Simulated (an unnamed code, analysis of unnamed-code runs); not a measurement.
# Calculated records

### Core levels around C_P in InP (F-43m)

The cell holds 64 atoms: 32 In, 31 P and 1 C. Its edges and angles: a = 11.654 Å, b = 11.654 Å, c = 11.654 Å, α = 90.0°, β = 90.0°, γ = 90.0°. It derives from InP (space group F-43m). Nearest the centre at fractional (0.375, 0.375, 0.375): C8 at 0.01 Å, In34 at 2.19 Å, In19 at 2.20 Å, In12 at 2.20 Å, In57 at 2.20 Å, P7 at 4.04 Å, P38 at 4.04 Å, P37 at 4.05 Å.

| Item | Value |
| --- | --- |
| method | plane-wave PAW DFT, LDA; single point of a charged defect supercell with a full core hole on one atom (and 1 further level or step) |
| program | unnamed code and analysis of the unnamed code runs 0.2.0 |
| settings of one run | cutoff 420 eV, 1×1×1 k-mesh, smearing width 0.01 eV, host energy dense -3091.78 eV/atom, host miss at planned k 0.0672391 eV/atom, planned k 1x1x1 Gamma-centred, hole atom 15, distance 5.822 Å, PAW set soft 2, cell from the host's, relaxed in a run of its own |
| cost | 7 runs, 3.4 min in all on 4 threads of Arm Neoverse V1, shared host (the runs of this entry) |
| notes | The run is spin-polarised, with a total moment of 0.00 μB a cell (absolute 0.13). One k-point samples the zone, so gaps and level spacings can miss the band edges. Keep in mind: sampling at the zone centre alone can move energies of charged and open-shell states by tenths of an eV or more in cells of this size; LDA makes the gap too small and tends to spread out bound carriers; spin–orbit coupling, which can matter with heavy atoms, is left out. |
| shift of In 3d on In34, 2.2 Å from the centre | -0.27 eV |
| shift of P 2p on P7, 4.0 Å from the centre | -0.12 eV |
| shift of In 3d on In4, 4.8 Å from the centre | -0.09 eV |
| shift of P 2p on P16, 5.8 Å from the centre | -0.09 eV |

The largest shift is -0.27 eV, on In34: the images of the charged defect can move it by tenths of an eV, so its size isn't settled. Total-energy differences hold the final-state screening. The far atom is only some ångströms off, so it stands for the bulk roughly; holes see their images.

[Hosts, paths, dates, database ids (printed as entryN), source tags and the programs' standing remarks are cut or masked in the printed files.]
